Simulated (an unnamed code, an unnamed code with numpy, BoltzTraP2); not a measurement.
# What limits the mobility in LiTlI2 (invented, alpha-NaFeO2 type)

Wanted: Fröhlich constants, polaron energies and a first estimate of mobilities in LiTlI2 (invented, alpha-NaFeO2 type). The cell was relaxed beforehand at this level; its volume lies 11.4 % under that of the starting entry.

Main program and level: unnamed code; DFT PBEsol, scalar-relativistic, plane waves, PAW.

## 1. Set-up

The structure is trigonal, space group R-3m (No. 166). Conventional cell: a = 4.403 Å, b = 4.403 Å, c = 23.358 Å, α = 90.00°, β = 90.00°, γ = 120.00°. Li has 6 I at 3.01 Å nearest. Nearest to Tl lie 6 I at 3.42 Å. Nearest to I lie 3 Li at 3.01 Å and 3 Tl at 3.42 Å. Farther neighbours and most contacts between anions are not listed.

As a file:

```cif
data_structure
_symmetry_space_group_name_H-M 'R-3m:H'
_symmetry_Int_Tables_number 166
_cell_length_a 4.4032
_cell_length_b 4.4032
_cell_length_c 23.3578
_cell_angle_alpha 90.000
_cell_angle_beta 90.000
_cell_angle_gamma 120.000
_cell_volume 392.20
loop_
_atom_site_label
_atom_site_type_symbol
_atom_site_symmetry_multiplicity
_atom_site_Wyckoff_symbol
_atom_site_fract_x
_atom_site_fract_y
_atom_site_fract_z
_atom_site_occupancy
Li1 Li 3 a 0.00000 0.00000 0.00000 1
Tl1 Tl 3 b 0.66667 0.33333 0.83333 1
I1 I 6 c 0.33333 0.66667 0.93124 1
```

## 2. Tighter thresholds

The runs that follow take small differences, which need a base closer to rest than an ordinary relaxation gives.

The input, input.yaml:

```yaml
crystal:
  lattice:
    - [2.2016069036, 1.2710983384, 7.7859399732]
    - [-2.2016069036, 1.2710983384, 7.7859399732]
    - [0.0, -2.5421966769, 7.7859399732]
  atoms:
    - { symbol: Li, position: [1.0, 0.0, 0.0] }
    - { symbol: Tl, position: [0.5, 0.5, 0.5] }
    - { symbol: I, position: [0.2645724677, 0.2645724677, 0.2645724677] }
    - { symbol: I, position: [0.7354275323, 0.7354275323, 0.7354275323] }
kpoints:
  mp_grid: { grid: [9, 9, 9] }
hamiltonian:
  xc: pbesol
scf:
  occupations: { method: fixed }
output:
  forces: true
  stress: true
  eigenvalues: true
relax:
  adjacent_minimum: "off"
  f_tol: 0.001
  max_steps: 60
  cell: { stress_tol: 0.01 }
```

On the command line:

```sh
$ dft run input.yaml --threads 2 --pin off --max-ram 5120MiB --backend cpu --events-out ev --progress --plain --runs-dir out
```

Numbers of over 12 decimals in the logs are rounded to 6 here.

The log of the run:

```text
[...]
cell:  # Å, volume = 130.7938 Å³
    - [2.202510, 1.271620, 7.783246]
    - [-2.202510, 1.271620, 7.783246]
    - [0, -2.543239, 7.783246]
  atoms:
    - { symbol: Li, position: [1.0, 5.551115123125783e-17, 0.0] }
    - { symbol: Tl, position: [0.5, 0.5, 0.500000] }
    - { symbol: I, position: [0.264626, 0.264626, 0.264626] }
    - { symbol: I, position: [0.735374, 0.735374, 0.735374] }
[key lines of the parts left out:]
SCF converged after 6 iterations
Free energy (F): -26366.771290 eV
Fermi energy:    5.719393 eV
P = ⅓ Tr σ = 0.0029 GPa (0.029 kbar)
```

Wall time 16 s (2 threads of AMD EPYC 9R45, shared host); peak memory 0.61 GiB.

Little changed from the start: no atom moved by 0.005 Å and no cell edge by 0.1 %.

Numbers from this step:

```yaml
free_energy: -26366.7713 eV
pressure: 0.002949 GPa
energy_per_atom: -6591.6928 eV
volume_per_atom: 32.70 Å³
vbm_k: 0.4444, 0.4444, 0.4444
cbm_k: 0, 0.4444, 0.4444
gap_on_the_ground_state_mesh: 1.793 eV
direct_gap_on_the_ground_state_mesh: 2.592 eV
```

## 3. Effective masses

The curvature is taken from levels at small steps around each extremum, in 13 directions and at two step lengths.

The input, input.yaml:

```yaml
crystal:
  lattice:
    - [2.2025097593, 1.2716196024, 7.7832455495]
    - [-2.2025097593, 1.2716196024, 7.7832455495]
    - [0.0, -2.5432392049, 7.7832455495]
  atoms:
    - { symbol: Li, position: [1.0, 0.0, 0.0] }
    - { symbol: Tl, position: [0.5, 0.5, 0.5] }
    - { symbol: I, position: [0.2646264115, 0.2646264115, 0.2646264115] }
    - { symbol: I, position: [0.7353735885, 0.7353735885, 0.7353735885] }
kpoints:
  mp_grid: { grid: [9, 9, 9] }
hamiltonian:
  xc: pbesol
scf:
  occupations: { method: gaussian, width: 0.01 }
  n_extra_bands: 10
output:
  eigenvalues: true
  eigenstates:
    kpoints:
      - [0.0, -0.5, -0.5]
      - [0.002804323, -0.502804323, -0.5]
      - [0.001619076, -0.498380924, -0.503238153]
      - [0.009909936, -0.490090064, -0.490090064]
      - [0.003127815, -0.500838096, -0.50228972]
      - [0.000838096, -0.503127815, -0.49771028]
      - [0.008990338, -0.494975573, -0.492992617]
      - [-0.005024427, -0.508990338, -0.507007383]
      [... 151 more points cut here ...]
checkpoint:
  read: start.run
  write: ck
  compress: false
  write_wavefunctions: false
  write_every: 100000
```

The log of the run:

```text
Warning: checkpoint.read: basis.xc_grid differs: saved 2, current 1 (points along each axis for each point of the dense box; where the key is left out runs that use forces, runs that use the stress, dielectric runs by a finite field, finite-displacement phonons, runs of phonons.displacement_patterns under a GGA or a meta-GGA, phonons by method: dfpt, dielectric runs by the response, runs on support functions, runs on [...]
[...]
--- Band table (eV; the first three rows and the last of 85) ---
  k-point 0: bands = [... 21 lower, 4.3939, 4.3939, 4.5245, 4.5245, 8.6027, 9.9494, 9.9494, 10.7796, ... 6 higher]
  k-point 1: bands = [... 21 lower, 4.2816, 4.3241, 4.4869, 4.8413, 8.9248, 9.4490, 10.0427, 11.2823, ... 6 higher]
  k-point 2: bands = [... 21 lower, 4.0610, 4.2167, 4.3517, 4.9890, 8.8047, 9.1847, 10.1546, 11.0835, ... 6 higher]
  k-point 84: bands = [... 21 lower, 4.1696, 4.3069, 4.6112, 5.5816, 8.6919, 9.7923, 10.2067, 10.2354, ... 6 higher]
[key lines of the parts left out:]
SCF converged after 3 iterations
Free energy (F): -26366.771306 eV
Fermi energy:    6.615860 eV
```

Elapsed: 8.7 s, on 2 threads; peak memory 0.64 GiB.

This step gave:

```yaml
gap: 1.714 eV
least_direct_gap_at_the_extrema: 2.542 eV
```

Principal masses from central differences at 0.008 and 0.03 1/Å; none where several bands meet, where no mass tensor could be fitted or where the gap at the point is too small for a parabola. Band extrema:

```csv
band,point,k1,k2,k3,valleys in the zone,degeneracy,E - E_VBM (eV),direct gap there (eV),m1 (m_e),m2 (m_e),m3 (m_e),DOS mass of one valley (m_e),conductivity mass (m_e),non-parabolicity (1/eV)
conduction,F,0,-0.5,-0.5,3,1,1.714,3.058,0.201,0.384,0.84,0.402,0.342,-
conduction,T,-0.5,-0.5,-0.5,1,1,2.542,2.542,0.264,0.264,0.481,0.322,0.311,-
valence,T,-0.5,-0.5,-0.5,1,1,0,2.542,0.215,0.816,0.816,0.523,0.423,-
```

The refined gap is 1.714 eV, 79 meV under the value on the ground-state mesh, which misses an extremum. Spin–orbit coupling is left out, and with these heavy atoms it can move the edges and change the masses.

## 4. Deformation potentials

Levels of different cells share no zero. Differences between bands need none; single edges are taken against a deep semicore band.

This step: DFT PBEsol, scalar-relativistic, plane waves, PAW (unnamed code with numpy post-processing).

This step gave:

| Property | Result |
| --- | --- |
| modulus for uniform scaling (Voigt) | 20.3 GPa |
| conduction volume potential | 2.854 eV, from the deepest semicore band |
| valence volume potential | -0.954 eV, from the deepest semicore band |
| longitudinal constants | 26.8, 26.8, 38.4 GPa, along x, y and z of the run's Cartesian frame, ions relaxed |
| effective acoustic potentials | 4.28, 2.59 eV, electrons and holes, as the scattering model takes them: the volume part, with a shear part where a uniaxial potential or b and d were obtained; below cubic symmetry the r.m.s. over the strain directions that were run, each counted once |
| bulk modulus | 19.2 GPa |
| volume deformation potential of the gap | 3.808 eV, dE_gap/dlnV |
| pressure coefficient of the gap | -232.9 meV/GPa |

Central differences at +-0.005; hydro per unit volume strain; mean over a degenerate set; potential at the nuclei: smooth potential under a Gaussian of 0.2 Å, mean over atoms; neither reference gives absolute potentials. Deformation, by row:

```csv
strain,band,point,kx (Å⁻¹),ky (Å⁻¹),kz (Å⁻¹),"dE/d(strain), from the electrostatic potential at the nuclei (eV)",the same from the deepest semicore band (eV),lowest branch less the mean (eV),highest branch less the mean (eV)
hydro,conduction,F,0.713,0.412,-0.269,-,2.854,-,-
hydro,valence,T,0,0,-0.404,-,-0.954,-,-
xx,conduction,F,0.713,0.412,-0.269,-,6.307,-,-
xx,conduction,F,0,-0.824,-0.269,-,4.469,-,-
xx,valence,T,0,0,-0.404,-,0.576,-,-
zz,conduction,F,0.713,0.412,-0.269,-,-1.867,-,-
zz,valence,T,0,0,-0.404,-,-3.622,-,-
```

One per cent more volume, by uniform scaling, moves the gap of 1.71 eV by +38 meV.

## 5. Zone-centre phonons and dielectric response

The response to fields and displacements at Γ gives ε∞, the Born charges and the optical modes.

This step: DFT PBEsol, scalar-relativistic, plane waves, PAW (unnamed code).

input.yaml, the sections that differ from step 3:

```yaml
scf:
  occupations: { method: fixed }
output:
  eigenvalues: true
phonons:
  method: dfpt
  dielectric: true
  rigid_motions: translations
# crystal, kpoints, hamiltonian: as in step 3
# checkpoint: removed
```

The log of the run:

```text
[...]
Crystal: 4 atoms, lattice volume = 130.794 Å³
Basis set: ecut = 420 eV, 2595 PW (Γ), exchange–correlation on 120×120×120 points (8 copies of the dense FFT grid, shifted against one another)
Bands: 30, of which v1, the nominal top of the filled ones, is band 25 counted from 1 (24 counted from 0)
Symmetry: 12 space group operations
k-points: 205 of 729 (irreducible under 2 space group operations, time reversal used)
[...]
optical modes at Γ + LO–TO along q̂ = [1.0000, 0.0000, 0.0000]:
      ω (cm⁻¹)  modes    IR ((D/Å)²/amu)
[...]
optical modes at Γ + LO–TO along q̂ = [0.0000, 1.0000, 0.0000]:
      ω (cm⁻¹)  modes    IR ((D/Å)²/amu)
[...]
optical modes at Γ + LO–TO along q̂ = [0.0000, 0.0000, 1.0000]:
      ω (cm⁻¹)  modes    IR ((D/Å)²/amu)
[...]
87.09      1             0.0000
         92.49      1             1.1697
        154.47      2            15.4771
        260.17      1             9.5172
[key lines of the parts left out:]
SCF converged after 10 iterations
Free energy (F): -26366.771290 eV
Fermi energy:    5.719393 eV
```

Wall time 6.7 min (2 threads); peak memory 3.5 GiB.

This step gave:

- point group: -3m

ε∞:

```
5.22 0.00 0.00
0.00 5.22 0.00
0.00 0.00 6.09
```

ε₀ (ions relaxed, fixed cell):

```
16.01  0.00  0.00
 0.00 16.01  0.00
 0.00  0.00 23.68
```

Born charge (rows field, columns displacement) (e), principal values of the symmetric part by kind of site:

```csv
atom,atoms with these values,low,middle,high,mean
Li1,1,1.47,1.47,1.63,1.52
Tl2,1,1.75,1.75,2.20,1.90
I3,2,-1.91,-1.61,-1.61,-1.71
```

In full for I3:

```
-1.61  0.00  0.00
 0.00 -1.61  0.00
 0.00  0.00 -1.91
```

No LO-TO term; unit eigenvectors of the mass-weighted matrix. Modes at Γ, with each element's share of the kinetic energy:

```csv
mode,frequency (cm⁻¹),symmetry,Li %,Tl %,I %
1,0.0,-,1,44,55
2,0.0,-,1,44,55
3,0.0,-,1,44,55
4,47.4,Eu,1,56,43
5,47.4,Eu,1,56,43
6,57.1,-,0,0,100
7,57.1,-,0,0,100
8,58.0,-,2,52,45
9,87.1,A1g,0,0,100
10,154.5,Eu,98,0,2
11,154.5,Eu,98,0,2
12,210.4,A2u,96,4,0
```

Displacements in mode 4 (47.4 cm⁻¹), the largest set to 1:
```
Li1  0.03 -0.56  0.00
Tl2 -0.06  1.00  0.00
I3   0.05 -0.79  0.00
I4   0.05 -0.79  0.00
```

Displacements in mode 10 (154.5 cm⁻¹), the largest set to 1:
```
Li1  0.00  1.00  0.00
Tl2  0.00  0.00  0.00
I3   0.00 -0.02  0.00
I4   0.00 -0.02  0.00
```

The ions raise the dielectric constant from 5.51 to 18.6, as means over the axes. At Γ itself the modes leave out the LO-TO term; with it the longitudinal polar modes lie above their transverse partners.

## 6. Polaron and mobility models

The masses and dielectric data now enter closed formulas: Feynman's polaron for polar coupling, and, with the potentials and the stiffness, relaxation times for acoustic, polar and impurity scattering.

This step: DFT PBEsol, scalar-relativistic, plane waves, PAW (unnamed code with numpy post-processing).

This step gave:

| Item | Value |
| --- | --- |
| electron hydrogenic level | 13.5 meV, effective-mass donor or acceptor, conductivity mass and static constant |
| electron bohr radius | 28.7 Å |
| hole hydrogenic level | 16.7 meV, effective-mass donor or acceptor, conductivity mass and static constant |
| hole bohr radius | 23.3 Å |
| Fröhlich estimate of the gap shift | -100.2 meV, zero-point, weak-coupling estimate |
| Wannier exciton binding | 84.8, 7.46 meV, with eps_inf and with eps_static |

Parabolic valleys; elastic rates added, polar scattering with in-scattering (Rode's ladder). Electrons at 300 K, model:

```csv
n = N_ionised (cm^-3),mobility (cm²/Vs),|S| (uV/K),conductivity (S/cm),power factor (uW/cm K²)
1.00e15,59.4,1056,0.00952,0.0106
1.00e16,59.3,858,0.095,0.0699
1.00e17,58.7,661,0.94,0.41
1.00e18,56.3,467,9.02,1.97
1.00e19,52.9,279,84.7,6.61
1.00e20,57.9,116,928,12.4
```

Parabolic valleys; elastic rates added, polar scattering with in-scattering (Rode's ladder). Holes at 300 K, model:

```csv
n = N_ionised (cm^-3),mobility (cm²/Vs),|S| (uV/K),conductivity (S/cm),power factor (uW/cm K²)
1.00e15,43.4,997,0.00695,0.0069
1.00e16,43.3,798,0.0694,0.0442
1.00e17,42.9,601,0.688,0.248
1.00e18,41.3,408,6.62,1.1
1.00e19,39.5,227,63.3,3.27
1.00e20,49.6,80,795,5.12
```

Isotropic Froehlich model, one effective LO mode; binding, v, w, mass and radius near 0 K, while the mobility takes v and w at 300 K. Polarons, by row:

```csv
carrier,Froehlich alpha,alpha hw (meV),Feynman binding energy (meV),v,w,model mass v²/w² (band masses),radius (Å),Hellwarth mobility at 300 K (cm²/Vs)
electron,1.91,46.8,48.2,3.18,2.68,1.41,35.5,41.3
hole,2.18,53.4,55.3,3.23,2.64,1.49,28.9,27.8
```

300 K, model. Table of mobility by carriers; values in cm²/Vs:

```csv
carriers (cm^-3),"electron, mobility","hole, mobility"
1.0e15,59.4,43.4
1.0e16,59.3,43.3
1.0e17,58.7,42.9
1.0e18,56.3,41.3
1.0e19,52.9,39.5
1.0e20,57.9,49.6
```

Models at n = N_ionised = 1e16 cm^-3; no intervalley or optical deformation scattering. Table of electron mobility by temperature; values in cm²/Vs:

```csv
temperature (K),Hellwarth polaron,acoustic,polar optical,impurity,total
100,165,6100,599,35200,510
150,81.7,3320,192,56800,178
200,58.2,2160,108,80600,102
300,41.3,1170,63,1.3e5,59.3
400,34.3,763,48.9,1.9e5,45.3
500,30.3,546,41.9,2.6e5,38.2
700,25.7,330,34.5,3.9e5,30.3
```

Models at n = N_ionised = 1e16 cm^-3; no intervalley or optical deformation scattering. Hole mobility against temperature; values in cm²/Vs:

```csv
temperature (K),Hellwarth polaron,acoustic,polar optical,impurity,total
100,110,9080,424,31100,385
150,54.2,4940,136,50500,130
200,38.8,3210,76.7,71800,74.4
300,27.8,1750,44.6,1.2e5,43.3
400,23.2,1140,34.6,1.7e5,33.4
500,20.6,812,29.7,2.3e5,28.4
700,17.5,490,24.5,3.5e5,22.9
```

Formulas: α = (e²/4πε₀ħ)(1/ε∞ − 1/ε₀)√(m/2ħω) with the density-of-states mass of one valley; Feynman's variational v and w at temperature (Ōsaka), with Hellwarth's mobility on the conductivity mass; acoustic rate ∝ D² kT g(E)/C; Brooks–Herring impurities; elastic rates added at each energy, and the polar term solved with its in-scattering on Rode's ladder of energies E ± ħω; hydrogenic level 13.6 eV · m/ε₀² on the conductivity mass. The relaxation-time rows were computed again from the same inputs, since a first pass had left out the in-scattering and read low.

The models took:

| Item | Value |
| --- | --- |
| masses from | DFT PBEsol, scalar-relativistic, plane waves, PAW  |
| coupling from | DFT PBEsol, scalar-relativistic, plane waves, PAW  |
| ε∞ | 5.506  |
| ε static | 18.57  |
| LO energy | 24.52 meV, effective (Hellwarth-Biaggio B) |
| longitudinal modulus | 30.7 GPa |
| potential reference | deepest semicore band  |
| electron DOS mass | 0.402 m_e, one valley and band |
| electron conductivity mass | 0.342 m_e |
| electron valleys or bands | 3  |
| electron deformation potential | 4.28 eV (0.5 at least) |
| hole DOS mass | 0.523 m_e, one valley and band |
| hole conductivity mass | 0.423 m_e |
| hole valleys or bands | 1  |
| hole deformation potential | 2.59 eV (0.5 at least) |

## 7. Summary of results

- electron polaron: α = 1.91, binding 48.2 meV, Hellwarth mobility (polar modes) 41.3 cm²/Vs at 300 K
- hole polaron: α = 2.18, binding 55.3 meV, Hellwarth mobility (polar modes) 27.8 cm²/Vs at 300 K
- electron mobility, model, 300 K, 1e17 cm⁻³: 58.7 cm²/Vs
- hole mobility, model, 300 K, 1e17 cm⁻³: 42.9 cm²/Vs
- electron hydrogenic level: 13.5 meV, effective-mass donor or acceptor, conductivity mass and static constant
- electron bohr radius: 28.7 Å
- hole hydrogenic level: 16.7 meV, effective-mass donor or acceptor, conductivity mass and static constant
- hole bohr radius: 23.3 Å
- Fröhlich estimate of the gap shift: -100.2 meV, zero-point, weak-coupling estimate
- Wannier exciton binding: 84.8, 7.46 meV, with eps_inf and with eps_static

The relaxation-time mobilities include in-scattering, computed again from the inputs after a first pass without it. Both carriers couple with intermediate strength, and form large polarons of raised mass. The continuum model cannot tell whether a carrier traps itself on a few atoms, as holes do in many halides and oxides. Two models stand side by side: the polaron model dresses the carrier and counts polar modes alone, while the relaxation-time model keeps the bare mass and adds acoustic and impurity scattering, so their mobilities need not agree. Hellwarth's formula also reads low where kT is well under the phonon energy, by about 3kT/2ħω. For electrons at 300 K and 1e16 cm⁻³ the polar optical scattering limits the model's mobility. For holes at 300 K and 1e16 cm⁻³ the polar optical scattering limits the model's mobility. The pressure coefficient in the table follows from the strain along each axis, since pressure strains this cell unevenly. The masses differ strongly by direction, which one averaged mobility hides. These are closed-form models on parabolic, isotropic bands, good for trends. They leave out intervalley, optical deformation and piezoelectric scattering, so where polar coupling is weak the mobilities can be several times too high, for holes up to ten times. Semilocal functionals usually give gaps that are too small, and light masses that are too light along with them. Spin–orbit coupling is left out, which can shift and split bands of the heavier elements. The structure was built on a prototype and is not known to exist; its stability against other structures was not tested. Below cubic symmetry pressure strains the axes unequally, so the pressure coefficient is built from the potentials along the axes and differs from −a/B.

[Launcher and loader lines and one remark on files are left out of these logs.]

[Logs are printed without paths, hosts, clocks, repeated set-up lines and the standing remarks that a program may print on its own settings, such as how far it seeks lower states.]

[Hosts, paths, dates, database ids (printed as entryN), source tags and the programs' standing remarks are cut or masked in the printed files.]
